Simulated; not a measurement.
# Band gap of SnS (rocksalt (001) film, 2 layers) from density functionals to GW

What gap does each level of theory give for SnS (rocksalt (001) film, 2 layers), and in what time?

Method: density functionals, hybrids and G0W0, plane waves, PAW.

### 1. Set-up

The cell holds 4 atoms: 2 Sn and 2 S. Its edges and angles: a = 4.101 Å, b = 4.101 Å, c = 28.700 Å, α = 90.0°, β = 90.0°, γ = 90.0°. It derives from SnS. Vacuum lies along c.

The structure was relaxed with PBEsol (ions only). The runs that relaxed it are not among those shown. The Coulomb interaction is cut off across the vacuum.

The logs state that the PAW files were generated under PBE.

### 2. PBEsol on the 6×6×1 mesh

Levels along a band path and on the mesh show where this functional puts the band edges.

This step: DFT, PBEsol, plane waves, PAW; PAW set soft_1.

The input, input.yaml:

```yaml
crystal:
  lattice:
    - [4.1012193309, 0.0, 0.0]
    - [0.0, 4.1012193309, 0.0]
    - [0.0, 0.0, 28.7]
  atoms:
    - { symbol: Sn, position: [0.0, 0.0, 0.4521656595] }
    - { symbol: S, position: [0.5, 0.5, 0.4588981289] }
    - { symbol: Sn, position: [0.5, 0.5, 0.5478343405] }
    - { symbol: S, position: [0.0, 0.0, 0.5411018711] }
  periodic: [true, true, false]
kpoints:
  mp_grid: { grid: [6, 6, 1] }
  band_path:
    path: [[0, 0, 0], [0.5, 0, 0], [0.5, 0.5, 0], [0, 0.5, 0], [0, 0, 0]]
    npoints: 10
hamiltonian:
  xc: pbesol
  pseudopotentials: { kind: paw, paw: { folder: soft_1 }, xc_functional: pbe }
scf:
  occupations: { method: fermi_dirac, width: 0.02 }
  n_extra_bands: 5
output:
  eigenvalues: true
  write_density: true
  write_potential: true
  elf: true
  volumetric_format: npy
```

Launch:

```console
$ dft run input.yaml --threads 8 --pin off --max-ram 17510MiB --backend cpu --events-out ev --progress --plain --runs-dir out
```

Numbers of over 12 decimals in the logs are rounded to 6 here.

What it wrote:

```text
scf.n_extra_bands = 5 over 20 filled bands (N_el = 40.0): the run solves 25 bands
Engine: dft, aarch64-unknown-linux-gnu
Pseudopotentials: kind: paw
Pseudopotential: Sn, paw, valence charge 14, recommended cutoff 420 eV (normal), soft_1/Sn.paw
Pseudopotential: S, paw, valence charge 6, recommended cutoff 420 eV (normal), soft_1/S.paw
Functional definition: PBEsol
  exchange = pbesol_x
  correlation = pbesol_c
Crystal: 4 atoms, lattice volume = 482.734 Å³
Basis set: ecut = 420 eV, 9447 PW (Γ)
Bands: 25, of which v1, the nominal top of the filled ones, is band 20 counted from 1 (19 counted from 0)
Symmetry: 16 space group operations
Space group: P4/nmm (ITA 129), of the structure as read, at distance tolerance 7.8e-5 Å
k-points: 10 of 36
Non-local potential: Sn, projectors of the file, l = 0: 2, l = 1: 2, l = 2: 2, l = 3: 1
Non-local potential: S, projectors of the file, l = 0: 2, l = 1: 2, l = 2: 1
PAW form: soft (Blöchl's): semilocal exchange-correlation on the pseudo side does not see the compensation charge
PAW frozen core: Sn, regenerated for the run's functional, and the local potential with it (the file was generated under x = pbe(κ = 0.804, μ = 0.219515), c = pbe(β = 0.066725))
PAW frozen core: S, regenerated for the run's functional, and the local potential with it (the file was generated under x = pbe(κ = 0.804, μ = 0.219515), c = pbe(β = 0.066725))
PAW one-centre angular grid: Sn, 590 points (default); XC on 64 Gauss nodes
PAW one-centre angular grid: S, 110 points (default); XC on 64 Gauss nodes
Initial density: superposition of atomic densities (neutral atoms: chi_scale 0, normalization atom)
Initial wavefunctions: pseudopotential atomic-orbital guess
Functional: x = pbesol(κ = 0.804, μ = 0.123457), c = pbesol(β = 0.046)
SCF iter   1: F=—  HF=-13671.787364 eV  |F-HF|=—  |Δ(HF+E_count)|=         —  Δρ=1.52e-2  dr2=2.56e0  ethr=3.10e-3  ⟨swp⟩=18.1  Hψ=2116  notcnv=0
preconditioner: auto → Resta (q_TF=auto, 1.801 Å⁻¹)  ε∞=1.4  [insulator: Δε(μ)=2.025 eV  Ē_g=16.207 eV  σ=0.020 eV  W_gap=1.00  n_scr=52 (ndim 8)  ℏωp=10.7 eV  f_vac=0.739  D(μ)=0.00/eV (n_scr^D=0)  ε∞_Penn≈1.4  vacuum switching on, ρ_ref=1.9e-2 e/Å³]
SCF iter   2: F=—  HF=-13671.104947 eV  |F-HF|=—  |Δ(HF+E_count)|=   6.82e-1  Δρ=7.19e-3  dr2=2.71e-1  ethr=3.10e-3  ⟨swp⟩=4.0  Hψ=561  notcnv=0  defer=10
SCF iter   3: F=—  HF=-13671.051616 eV  |F-HF|=—  |Δ(HF+E_count)|=   5.33e-2  Δρ=3.01e-3  dr2=4.12e-2  ethr=6.78e-4  ⟨swp⟩=3.4  Hψ=481  notcnv=0  defer=10
SCF iter   4: F=—  HF=-13671.050864 eV  |F-HF|=—  |Δ(HF+E_count)|=   7.52e-4  Δρ=8.47e-4  dr2=6.14e-3  ethr=1.03e-4  ⟨swp⟩=3.8  Hψ=517  notcnv=0  defer=11
SCF iter   5: F=—  HF=-13671.050063 eV  |F-HF|=—  |Δ(HF+E_count)|=   8.01e-4  Δρ=3.47e-4  dr2=3.60e-4  ethr=1.54e-5  ⟨swp⟩=3.8  Hψ=593  notcnv=0  defer=10
SCF iter   6: F=—  HF=-13671.050122 eV  |F-HF|=—  |Δ(HF+E_count)|=   5.92e-5  Δρ=1.56e-4  dr2=1.72e-4  ethr=9.00e-7  ⟨swp⟩=3.1  Hψ=552  notcnv=0  defer=10
SCF iter   7: F=—  HF=-13671.050076 eV  |F-HF|=—  |Δ(HF+E_count)|=   4.65e-5  Δρ=5.53e-5  dr2=2.04e-5  ethr=4.30e-7  ⟨swp⟩=2.9  Hψ=548  notcnv=0  defer=10
SCF iter   8: F=—  HF=-13671.050182 eV  |F-HF|=—  |Δ(HF+E_count)|=   1.06e-4  Δρ=6.65e-6  dr2=2.39e-7  ethr=5.11e-8  ⟨swp⟩=3.3  Hψ=599  notcnv=0  defer=10
SCF iter   9: F=-13671.050182 eV  HF=-13671.050182 eV  |F-HF|=3.05e-9  |Δ(HF+E_count)|=   6.91e-8  Δρ=1.06e-6  dr2=3.96e-9  ethr=2.50e-10  ⟨swp⟩=16.5  Hψ=1228  notcnv=0
SCF 1 converged in 9 iterations: F = -13671.050182 eV  dr2 = 3.96e-9
[...]
NSCF: frozen V_eff on 41 k-points
WARN: The output density's exchange-correlation potential varies sharply where the density is thin. Do not read a vacuum level from v_tot or v_xc, or from such a field of the output density. On a cell that repeats whose density bears no net charge and no dipole along the vacuum's axis use v_es (v_loc + v_h of the components); under efield.dipole_correction with no amplitude use v_es + v_field, which holds any externa [...]
SCF converged after 9 iterations
Free energy (F): -13671.050182 eV
Harris-Foulkes:  -13671.050182 eV  (|F-HF|=3.05e-9)
Internal energy: -13671.050182 eV  (E = F + TS)
E sigma→0 (E₀):  -13671.050182 eV
Fermi energy:    -3.832901 eV
--- Per-component energies (eV) ---
  E_band       = -704.545293
  E_kinetic    = 542.505904
  E_local      = -50303.980249  (includes V_loc(G=0)·N_el)
  E_nonlocal   = 363.831416
  E_hartree    = 24839.514389
  E_xc         = -424.496699
  E_vxc        = -324.267883  (∫ρ·V_xc dr)
  E_paw        = -9773.353471  (= ΣΔE_a)
  E_vpaw       = -661.661595  (= ΣTr[D̂ρ^β])
  E_aug_tail   = 0.000577  (compensation charges beyond the density's cutoff)
  E_ewald      = 21084.234374
  E_core_change = 0.693578  (= ΣΔE_core)
  E_smearing   = -0.000000  (= −TS)
  E_closure    = 0.000000  (closes the sum)
  Σ components = -13671.050182   (vs F -13671.050182, Δ=0.00e0)
--- Band table (eV; the first three rows and the last of 10) ---
  k-point 0: bands = [... 16 lower, -7.9124, -6.5302, -6.5302, -4.8824, -2.9380, -0.8231 (-0.8230°), -0.6422 (-0.6440°), 0.1241, ... 1 higher]
  k-point 1: bands = [... 16 lower, -7.5293, -6.3942, -5.7858, -5.0240, -2.7485, -1.3410 (-1.3410°), -0.7808 (-0.7808°), -0.5266, ... 1 higher]
  k-point 2: bands = [... 16 lower, -6.9351, -6.1740, -5.3254, -4.6750, -2.9904, -2.1470, -2.0465, -1.4489, ... 1 higher]
  k-point 9: bands = [... 16 lower, -8.0455, -8.0455, -6.3759, -6.3759, -0.5816, -0.5816, 0.1879, 0.1879, ... 1 higher]
  ° read free of the cell's end (the report's vacuum.weakly_bound_levels)
```

Run time: 4 s. Hardware: 8 threads of Arm Neoverse V1, shared host; peak memory 0.98 GiB; 24 s of CPU time.

Reading the cycles: dr2 is the Hartree energy of the density residual (eV), the measure of convergence; HF is the Harris–Foulkes estimate of the energy, which meets the free energy F at convergence.

Numbers from this step:

* filled bands: 20
* gap: 1.157 eV
* valence top at: k = (0.400, 0.000, 0.000)
* conduction bottom at: k = (0.400, 0.000, 0.000)
* least direct gap: 1.157 eV
* cell height: 28.7 Å
* thickness between outer atoms: 2.746 Å
* ionisation potential (top face): 4.464 eV
* electron affinity (top face): 3.307 eV

Over mesh and path the gap is 1.157 eV, direct, at k = (0.400, 0.000, 0.000). On the 6×6×1 mesh alone the same run gives 1.685 eV, so that mesh misses an edge of PBEsol: 1.685 − 1.157 = +0.528 eV. The program's warnings for this run: xc potential rough in thin density.

### 3. PBEsol+SOC on the 6×6×1 mesh

This run has two-component orbitals with spin-orbit coupling.

This step: DFT, PBEsol with spin-orbit coupling, plane waves, PAW; PAW set soft_1.

The input, input.yaml:

```yaml
crystal:
  lattice:
    - [4.1012193309, 0.0, 0.0]
    - [0.0, 4.1012193309, 0.0]
    - [0.0, 0.0, 28.7]
  atoms:
    - { symbol: Sn, position: [0.0, 0.0, 0.4521656595] }
    - { symbol: S, position: [0.5, 0.5, 0.4588981289] }
    - { symbol: Sn, position: [0.5, 0.5, 0.5478343405] }
    - { symbol: S, position: [0.0, 0.0, 0.5411018711] }
  periodic: [true, true, false]
kpoints:
  mp_grid: { grid: [6, 6, 1] }
  band_path:
    path:
      - [0.0, 0.0, 0.0]
      - [0.5, 0.0, 0.0]
      - [0.5, 0.5, 0.0]
      - [0.0, 0.5, 0.0]
      - [0.4, 0.0, 0.0]
    npoints: 1
hamiltonian:
  xc: pbesol
  pseudopotentials: { kind: paw_fr, paw: { folder: soft_1 }, xc_functional: pbe }
scf:
  occupations: { method: fermi_dirac, width: 0.02 }
  n_extra_bands: 10
magnetization:
  noncollinear: true
  spin_orbit: true
output:
  eigenvalues: true
```

What it wrote:

```text
[...]
non-collinear run that drives no moment, with spin-orbit: no starting moment large enough to seed its density (crystal.atoms[].spin), no starting occupations that ask for one, no magnetisation constraint and no magnetic field, so the semilocal B_xc is pinned to zero
Crystal: 4 atoms, lattice volume = 482.734 Å³
Basis set: ecut = 420 eV, 9447 PW (Γ)
Bands: 50, of which v1, the nominal top of the filled ones, is band 40 counted from 1 (39 counted from 0)
Symmetry: 16 space group operations + 16 with time reversal
[...]
k-points: 10 of 36
Projection manifold: j_resolved (fully-relativistic pseudo-atomic orbitals)
[...]
SCF iter   1: F=—  HF=-13675.942321 eV  |F-HF|=—  |Δ(HF+E_count)|=         —  Δρ=1.52e-2  dr2=2.52e0  dr2_m=0.00e0 (ungated)  ethr=3.10e-3  |M|=0.00e0 ∫|m|=0.00e0 μB  |m|>n=0.0e0 m-floor=0.0e0 τ_xc=0.0e0  β_m=0.30  ⟨swp⟩=13.5  Hψ=1730  notcnv=0  defer=2
[...]
site 0: m = (+0.0000, +0.0000, +0.0000) μB, |m| = 0.0000 μB  (R = 1.05 Å)
  site 1: m = (+0.0000, +0.0000, +0.0000) μB, |m| = 0.0000 μB  (R = 1.05 Å)
  site 2: m = (+0.0000, +0.0000, +0.0000) μB, |m| = 0.0000 μB  (R = 1.05 Å)
  site 3: m = (+0.0000, +0.0000, +0.0000) μB, |m| = 0.0000 μB  (R = 1.05 Å)
Free energy (F): -13675.220931 eV
[...]
Internal energy: -13675.220931 eV  (E = F + TS)
E sigma→0 (E₀):  -13675.220931 eV
Fermi energy:    -3.864626 eV
[...]
--- Band table (eV; the first three rows and the last of 10) ---
  k-point 0: bands = [... 36 lower, -6.4843, -6.4843, -4.8880, -4.8880, -2.9588, -2.9588, -0.8241 (-0.8241°), -0.8241 (-0.8241°), ... 6 higher]
  k-point 1: bands = [... 36 lower, -5.7934, -5.7934, -5.0280, -5.0280, -2.7788, -2.7788, -1.3860 (-1.3860°), -1.3860 (-1.3860°), ... 6 higher]
  k-point 2: bands = [... 36 lower, -5.3369, -5.3369, -4.6769, -4.6769, -3.0522, -3.0522, -2.2101, -2.2101, ... 6 higher]
  k-point 9: bands = [... 36 lower, -6.3810, -6.3810, -6.3810, -6.3810, -0.6280, -0.6280, -0.6280, -0.6280, ... 6 higher]
  ° read free of the cell's end (the report's vacuum.weakly_bound_levels)
[key lines of the parts left out:]
SCF converged after 9 iterations
Magnetization: |M| = 0.0000 μB,  M = (+0.0000, +0.0000, +0.0000) μB
```

Run time: 13 s. Hardware: 8 threads; peak memory 2.6 GiB.

Numbers from this step:

```
gap                             : 1.112 eV
valence top at                  : k = (0.400, 0.000, 0.000)
conduction bottom at            : k = (0.400, 0.000, 0.000)
least direct gap                : 1.112 eV
cell height                     : 28.7 Å
thickness between outer atoms   : 2.746 Å
ionisation potential (top face) : 4.468 eV
electron affinity (top face)    : 3.356 eV
```

Over mesh and listed points the gap is 1.112 eV, direct, at k = (0.400, 0.000, 0.000). On the 6×6×1 mesh alone the same run gives 1.625 eV, so that mesh misses an edge of PBEsol+SOC: 1.625 − 1.112 = +0.513 eV. PBEsol+SOC against PBEsol: 1.112 − 1.157 = −0.045 eV, with the same mesh, set of files (read in its fully relativistic form for the spin-orbit run) and cutoff, and both edges at the same k points. The spin-orbit run sees mesh and listed points alone, so its gap is an upper bound: the coupling can move an edge off these points, and the change over the zone, its sign included where it is small, is not known.

(Continued in part 2 of 2.)

[Paths, hosts, dates, memory and timing lines, banners, echoed tables and standing remarks are left out of the program output.]

[Logs are printed without paths, hosts, clocks, repeated set-up lines and the standing remarks that a program may print on its own settings, such as how far it seeks lower states.]

[Runs of the session that timed out or met a known fault of the program may be left out.]

[Cells called generated may have been cut or substituted from an entry of the Crystallography Open Database or the Materials Project.]

[Hosts, paths, dates, database ids (printed as entryN), source tags and the programs' standing remarks are cut or masked in the printed files.]
